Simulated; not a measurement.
# Lattice dynamics of Rb (Im-3m, 1 atom in the cell)

Wanted: phonon frequencies of Rb (Im-3m, 1 atom in the cell) and what follows from them.

Calculated with an electronic-structure code; DFT PBEsol, scalar-relativistic, plane waves, PAW.

The database entry behind the starting cell lists a temperature near 78 K, so it need not match the best structure at ambient conditions.

### Step 1. Starting point

Symmetry: Im-3m, No. 229, cubic system. Conventional cell: a = 5.605 Å, b = 5.605 Å, c = 5.605 Å, α = 90.00°, β = 90.00°, γ = 90.00°. Rb has 8 Rb at 4.85 Å nearest.

### Step 2. Bringing the structure to rest

The cell and atoms are relaxed, since residual forces and stress would shift the frequencies.

Contents of input.yaml:

```yaml
crystal:
  lattice:
    - [-2.8025, 2.8025, 2.8025]
    - [2.8025, -2.8025, 2.8025]
    - [2.8025, 2.8025, -2.8025]
  atoms:
    - { symbol: Rb, position: [0.0, 0.0, 0.0] }
kpoints:
  mp_grid: { grid: [10, 10, 10] }
hamiltonian:
  xc: pbesol
scf:
  occupations: { method: gaussian, width: 0.1 }
output:
  forces: true
  stress: true
  eigenvalues: true
  write_density: true
  write_potential: true
  elf: true
  volumetric_format: npy
relax:
  adjacent_minimum: "off"
  f_tol: 0.005
  max_steps: 80
  cell: { stress_tol: 0.05 }
```

On the command line:

```sh
> dft run input.yaml --threads 4 --pin off --max-ram 7168MiB --backend cpu --events-out ev --progress --plain --runs-dir out
```

Numbers of over 12 decimals in the logs are rounded to 6 here.

What it wrote:

```text
Engine: dft, aarch64-unknown-linux-gnu
Pseudopotentials: kind: paw
Pseudopotential: Rb, paw, valence charge 9, recommended cutoff 420 eV (normal), Rb.paw
Functional definition: PBEsol
  exchange = pbesol_x
  correlation = pbesol_c
Crystal: 1 atoms, lattice volume = 88.043 Å³
Basis set: ecut = 420 eV, 1721 PW (Γ), exchange–correlation on 72×72×72 points (8 copies of the dense FFT grid, shifted against one another)
Bands: 9, of which v1, the nominal top of the filled ones, is band 5 counted from 1 (4 counted from 0)
Symmetry: 48 space group operations
Space group: Im-3m (ITA 229), of the structure as read, at distance tolerance 4.4e-5 Å
k-points: 47 of 1000
Non-local potential: Rb, projectors of the file, l = 0: 3, l = 1: 2, l = 2: 2
PAW form: soft (Blöchl's): semilocal exchange-correlation on the pseudo side does not see the compensation charge
PAW frozen core: Rb, regenerated for the run's functional, and the local potential with it (the file was generated under x = pbe(κ = 0.804, μ = 0.219515), c = pbe(β = 0.066725))
PAW one-centre angular grid: Rb, 110 points (default); XC on 64 Gauss nodes
Initial density: superposition of atomic densities (neutral atoms: chi_scale 0, normalization atom), corrected by the library's trained network
Initial wavefunctions: pseudopotential atomic-orbital guess
Functional: x = pbesol(κ = 0.804, μ = 0.123457), c = pbesol(β = 0.046)
SCF iter   1: F=—  HF=-3216.991031 eV  |F-HF|=—  |Δ(HF+E_count)|=         —  Δρ=6.22e-4  dr2=1.25e-4  ethr=1.77e-3  ⟨swp⟩=7.0  Hψ=3508  notcnv=0
preconditioner: auto → Kerker (q_TF=auto, 1.866 Å⁻¹)  [metal: Δε(μ)=0.083 eV  Ē_g=3.576 eV  σ=0.100 eV  W_gap=0.39  n_scr=12 (ndim 8)  ℏωp=4.0 eV  f_vac=0.000  D(μ)=1.24/eV (n_scr^D=12)]
SCF iter   2: F=—  HF=-3216.991741 eV  |F-HF|=—  |Δ(HF+E_count)|=   7.09e-4  Δρ=2.84e-4  dr2=2.60e-5  ethr=1.39e-6  ⟨swp⟩=3.3  Hψ=1137  notcnv=0
SCF iter   3: F=—  HF=-3216.991751 eV  |F-HF|=—  |Δ(HF+E_count)|=   1.04e-5  Δρ=4.13e-5  dr2=9.43e-7  ethr=2.89e-7  ⟨swp⟩=2.1  Hψ=619  notcnv=0
SCF iter   4: F=—  HF=-3216.991751 eV  |F-HF|=—  |Δ(HF+E_count)|=   4.77e-7  Δρ=1.55e-5  dr2=2.60e-7  ethr=1.05e-8  ⟨swp⟩=1.7  Hψ=523  notcnv=0
iter 5 did not close the SCF: its close was put off for the readings that it lacked (scf_convergence_deferred on its scf_iter line)
SCF iter   5: F=-3216.991751 eV  HF=-3216.991751 eV  |F-HF|=3.66e-9  |Δ(HF+E_count)|=   5.39e-8  Δρ=3.44e-6  dr2=2.61e-8  ethr=2.89e-9  ⟨swp⟩=2.6  Hψ=578  notcnv=0
SCF iter   6: F=-3216.991751 eV  HF=-3216.991751 eV  |F-HF|=4.55e-13  |Δ(HF+E_count)|=  5.22e-10  Δρ=1.40e-6  dr2=3.01e-9  ethr=2.90e-10  ⟨swp⟩=7.6  Hψ=2701  notcnv=0
SCF 1 converged in 6 iterations: F = -3216.991751 eV  dr2 = 3.01e-9
  greatest PAW one-centre occupation: 0.975 electrons in one spin orbital (limit 2), on the Rb atom at site 0 (counted from 0), in its partial waves of l = 0
relax step   1: F+E_penalty+E_count = -3216.99175146 eV  Δ(F+E_penalty+E_count) = +0.000e0 eV  max|allowed force component| = 0.000e0 eV/Å  Δτ_max = 0.0000 Å  P = -0.049 GPa  Ω = 88.043 Å³  (6 SCF iters, dr2 threshold 1.00e-7 eV, accepted)
Initial density: handed on by an earlier stage of this run
Initial wavefunctions: pseudopotential atomic-orbital guess (no wavefunctions were taken with the density)
iter 1 solved again at ethr=1.05e-7 eV; its pass at ethr=3.10e-3 eV (dr2=9.43e-6 eV) is discarded
SCF iter   1: F=—  HF=-3216.991749 eV  |F-HF|=—  |Δ(HF+E_count)|=         —  Δρ=1.49e-6  dr2=3.25e-9  ethr=1.05e-7  ⟨swp⟩=3.8  Hψ=5031  notcnv=0
eigensolver tolerance schedule: the retry pair's looser diagonalisation over-reported the residual by 2896.64 of it (diagonalisation noise at 0.11 of the residual, at the tolerance the schedule requests for it); recorded, not acted on — ethr = c·dr2/N_el stays at c = 1.0e-1
SCF iter   2: F=—  HF=-3216.991751 eV  |F-HF|=—  |Δ(HF+E_count)|=   2.21e-6  Δρ=9.06e-7  dr2=1.62e-9  ethr=3.62e-11  ⟨swp⟩=2.7  Hψ=724  notcnv=0
SCF iter   3: F=—  HF=-3216.991751 eV  |F-HF|=—  |Δ(HF+E_count)|=  2.36e-10  Δρ=3.26e-7  dr2=2.00e-10  ethr=1.80e-11  ⟨swp⟩=1.8  Hψ=552  notcnv=0
SCF iter   4: F=-3216.991751 eV  HF=-3216.991751 eV  |F-HF|=2.27e-12  |Δ(HF+E_count)|=  2.55e-11  Δρ=1.48e-7  dr2=7.59e-12  ethr=1.00e-12  ⟨swp⟩=5.3  Hψ=2405  notcnv=0
SCF 2 converged in 4 iterations: F = -3216.991751 eV  dr2 = 7.59e-12
relax step   2: F+E_penalty+E_count = -3216.99175146 eV  Δ(F+E_penalty+E_count) = -4.998e-10 eV  max|allowed force component| = 0.000e0 eV/Å  Δτ_max = 0.0000 Å  P = -0.049 GPa  Ω = 88.043 Å³  stress off target by 4.93e-2 GPa  SCF on the basis re-selected at this cell (its energy is not comparable with the rows above)  (4 SCF iters)
basis re-selected at this cell: Δ(F+E_penalty+E_count) = -4.998e-10 eV, ΔP = +0.000 GPa vs the last step (what re-selecting the basis moved, of the pressure what is left beyond the Pulay correction that the steps carried, after the strain that the cell walked since its last selection, with what the two solves' SCF thresholds leave and, on support functions, any second-order correction that the steps lacked; it is no  [...]
SCF converged after 4 iterations
Free energy (F): -3216.991751 eV
Harris-Foulkes:  -3216.991751 eV  (|F-HF|=2.27e-12)
Internal energy: -3216.985531 eV  (E = F + TS)
E sigma→0 (E₀):  -3216.988641 eV
Entropy (-TS):   -0.006221 eV (-6.221 meV/atom)
Fermi energy:    2.015155 eV
--- Per-component energies (eV) ---
  E_band       = -117.830744
  E_kinetic    = 190.854367
  E_local      = -703.426916  (includes V_loc(G=0)·N_el)
  E_nonlocal   = 175.147734
  E_hartree    = 195.996197
  E_xc         = -127.750565
  E_vxc        = -134.265942  (∫ρ·V_xc dr)
  E_paw        = -2569.277261  (= ΣΔE_a)
  E_vpaw       = -38.132421  (= ΣTr[D̂ρ^β])
  E_aug_tail   = -0.000001  (compensation charges beyond the density's cutoff)
  E_ewald      = -378.652756
  E_core_change = 0.123671  (= ΣΔE_core)
  E_smearing   = -0.006221  (= −TS)
  E_closure    = 0.000000  (closes the sum)
  Σ components = -3216.991751   (vs F -3216.991751, Δ=0.00e0)
--- Forces (eV/Å), atoms counted from 1 ---
  atom   1  Rb    -0.00000000     0.00000000     0.00000000
  max |Σ_I F_I| component: 6.16e-32 eV/Å
--- Stress (GPa, compression-positive) ---
       -0.049258      -0.000000       0.000000
       -0.000000      -0.049258       0.000000
       -0.000000      -0.000000      -0.049258
  P = ⅓ Tr σ = -0.0493 GPa (-0.493 kbar)
--- Band table (eV; the first three rows and the last of 47) ---
  k-point 0: bands = ["-26.8239", "-10.8650", "-10.8650", "-10.8650", "-0.0063", "5.7250", "5.7250", "5.7250", "6.6942"]
  k-point 1: bands = ["-26.8234", "-10.8757", "-10.8685", "-10.8650", "0.1153", "5.5301", "5.5583", "5.8378", "6.4682"]
  k-point 2: bands = ["-26.8222", "-10.9032", "-10.8775", "-10.8651", "0.4687", "4.8801", "5.2153", "6.1711", "6.4491"]
  k-point 46: bands = ["-26.8150", "-10.9424", "-10.9424", "-10.9424", "3.2566", "3.2566", "5.3364", "5.3364", "5.3364"]
--- Relaxed structure (1 steps of the walk, 1 accepted, 1 SCFs on fresh bases) ---
  F+E_penalty+E_count = -3216.99175146 eV   max|allowed force component| = 0.000e0 eV/Å   (the final SCF, on the basis selected at the relaxed cell)
  cell:  # Å, volume = 88.0434 Å³
    - [-2.8025, 2.8025, 2.8025]
    - [2.8025, -2.8025, 2.8025]
    - [2.8025, 2.8025, -2.8025]
  atoms:
    - { symbol: Rb, position: [0.0, 0.0, 0.0] }
```

Elapsed: 1.4 s, on 4 threads of Arm Neoverse V2, shared host; peak memory 0.35 GiB; 4.8 s of CPU time.

Little changed from the start: no atom moved by 0.005 Å and no cell edge by 0.1 %.

Numbers from this step:

```
pressure          : -0.04926 GPa
volume per atom   : 88.04 Å³
gap on the k-mesh : 0 eV
```

ELF in the ac plane of the conventional cell at fractional y = 0.000, with atoms of Rb within 0.2 Å of it. It is the smooth field of the valence electrons, not physical close to the nuclei.

Ten even steps from '_' (0.05) to '@' (0.86), each cell a mean:
```
--%%@@##..____----..____==@@@@++
@@@@@@++____..--==::____::##@@@@
@@%%**::____::====--..____==##@@
++--..____..--==++==::______::==
________..::====++==--..________
______..::============--::..____
..::::--==================--::..
--======++============++++====--
----========================----
__....::--==============--::..__
________::--==========::..______
::..______::--==++==::..______..
##**--______::====--..____::++##
@@@@%%--____..====::____..**@@@@
##@@@@**..__..--==::____--%%@@%%
..##@@##::____----..____++@@@@--
```
Columns run along a (5.6 Å), rows up along c (5.6 Å), edges of the conventional cell, whose origin can differ from the input's. Atoms in or near the plane, at fractional coordinates: Rb at (0.00, 0.00).

Valence density in the ac plane of the conventional cell at fractional y = 0.000, with atoms of Rb within 0.2 Å of it. It is the smooth field of the valence electrons, not physical close to the nuclei.

Ten even steps from '0' (0.0 e/Å³) to '9' (2.0 e/Å³), each cell a mean:
```
8951000000000389
9630000000000158
3210000000000013
0000000000000000
0000000000000000
0000000000000000
0000000000000000
0000000000000000
0000000000000000
0000000000000000
0000000000000000
0000000000000000
1100000000000001
6410000000000135
9841000000000269
6961000000000398
```
Columns run along a (5.6 Å), rows up along c (5.6 Å), edges of the conventional cell, whose origin can differ from the input's. Atoms in or near the plane, at fractional coordinates: Rb at (0.00, 0.00).

Electrostatic potential energy in the ac plane of the conventional cell at fractional y = 0.000, with atoms of Rb within 0.2 Å of it. With pseudopotentials it is smooth inside the atoms' cores, unlike the true potential.

Ten even steps from '_' (-87 eV) to '@' (4 eV), each cell a mean:
```
__..**%%@@@@@@@@@@@@@@@@@@%%--__
::++%%@@@@@@@@@@@@@@@@@@@@%%##--
%%%%@@@@@@@@@@@@@@@@@@@@@@@@%%%%
@@@@@@@@@@@@@@@@@@@@@@@@@@@@@@@@
@@@@@@@@@@@@@@@@@@@@@@@@@@@@@@@@
@@@@@@@@@@@@@@@@@@@@@@@@@@@@@@@@
@@@@@@@@@@@@@@@@@@@@@@@@@@@@@@@@
@@@@@@@@@@@@@@@@@@@@@@@@@@@@@@@@
@@@@@@@@@@@@@@@@@@@@@@@@@@@@@@@@
@@@@@@@@@@@@@@@@@@@@@@@@@@@@@@@@
@@@@@@@@@@@@@@@@@@@@@@@@@@@@@@@@
@@@@@@@@@@@@@@@@@@@@@@@@@@@@@@@@
%%@@@@@@@@@@@@@@@@@@@@@@@@@@@@%%
**##%%@@@@@@@@@@@@@@@@@@@@@@%%**
__--##@@@@@@@@@@@@@@@@@@@@%%++..
____**%%@@@@@@@@@@@@@@@@@@%%::__
```
Columns run along a (5.6 Å; values clipped at the 3rd and 97th percentile), rows up along c (5.6 Å), edges of the conventional cell, whose origin can differ from the input's. Atoms in or near the plane, at fractional coordinates: Rb at (0.00, 0.00).

In this step the volume went from 88.04 to 88.04 Å³/atom.

### Step 3. Relaxing to small forces for the phonons

Phonons need a cell at rest on their own settings, so the relaxation is repeated with tight tolerances on forces and stress, using the mesh and the filling of the phonon run that follows.

input.yaml, the sections that differ from step 2:

```yaml
kpoints:
  mp_grid: { grid: [12, 12, 12] }
scf:
  occupations: { method: methfessel_paxton, width: 0.15 }
output:
  forces: true
  stress: true
  eigenvalues: true
relax:
  adjacent_minimum: "off"
  f_tol: 0.001
  max_steps: 60
  cell: { stress_tol: 0.01 }
# crystal, hamiltonian: as in step 2
```

What it wrote:

```text
[...]
Crystal: 1 atoms, lattice volume = 88.043 Å³
Basis set: ecut = 420 eV, 1721 PW (Γ), exchange–correlation on 72×72×72 points (8 copies of the dense FFT grid, shifted against one another)
Bands: 9, of which v1, the nominal top of the filled ones, is band 5 counted from 1 (4 counted from 0)
Symmetry: 48 space group operations
[...]
k-points: 72 of 1728
[...]
0.000000       0.000000       0.001091
  P = ⅓ Tr σ = 0.0011 GPa (0.011 kbar)
--- Band table (eV; the first three rows and the last of 72) ---
[...]
--- Relaxed structure (3 steps of the walk, 3 accepted, 1 SCFs on fresh bases) ---
[...]
cell:  # Å, volume = 86.3792 Å³
    - [-2.784729, 2.784729, 2.784729]
    - [2.784729, -2.784729, 2.784729]
    - [2.784729, 2.784729, -2.784729]
  atoms:
    - { symbol: Rb, position: [0.0, 0.0, 0.0] }
[key lines of the parts left out:]
SCF converged after 6 iterations
Free energy (F): -3216.991299 eV
Fermi energy:    2.085429 eV
```

Elapsed: 3.3 s, on 4 threads; peak memory 0.38 GiB.

Step by step:

| step | energy less that of the first step (eV) | largest force component (eV/Å) | pressure (GPa) | volume (Å³) |
| --- | --- | --- | --- | --- |
| 1 | 0.0000 | 0.0000 | -0.05 | 88.04 |
| 2 | 0.0000 | 0.0000 | -0.05 | 87.89 |
| 3 | -0.0003 | 0.0000 | 0.00 | 86.38 |
| 4* | -0.0003 | 0.0000 | 0.00 | 86.38 |

Relaxation steps marked * repeat the geometry before them on a plane-wave basis chosen anew for their cell, so energy and pressure can jump there.

| conventional cell, symmetrised | before | after | change |
| --- | --- | --- | --- |
| a (Å) | 5.605 | 5.569 | -0.6 % |
| b (Å) | 5.605 | 5.569 | -0.6 % |
| c (Å) | 5.605 | 5.569 | -0.6 % |
| volume (Å³/atom) | 88.04 | 86.38 | -1.9 % |

The relaxed structure:

```
Rb
1.0
    -2.78473    2.78473    2.78473
     2.78473   -2.78473    2.78473
     2.78473    2.78473   -2.78473
Rb
1
Direct
  0.00000 0.00000 0.00000
```

Numbers from this step:

```
pressure        : 0.001091 GPa
volume per atom : 86.38 Å³
```

The forces vanish by symmetry and the pressure is 0.001 GPa, within the tolerances set. The cell now holds 86.38 Å³/atom.

(Continued in part 2 of 2.)

[Logs are printed without paths, hosts, clocks, repeated set-up lines and the standing remarks that a program may print on its own settings, such as how far it seeks lower states.]

[Hosts, paths, dates, database ids (printed as entryN), source tags and the programs' standing remarks are cut or masked in the printed files.]
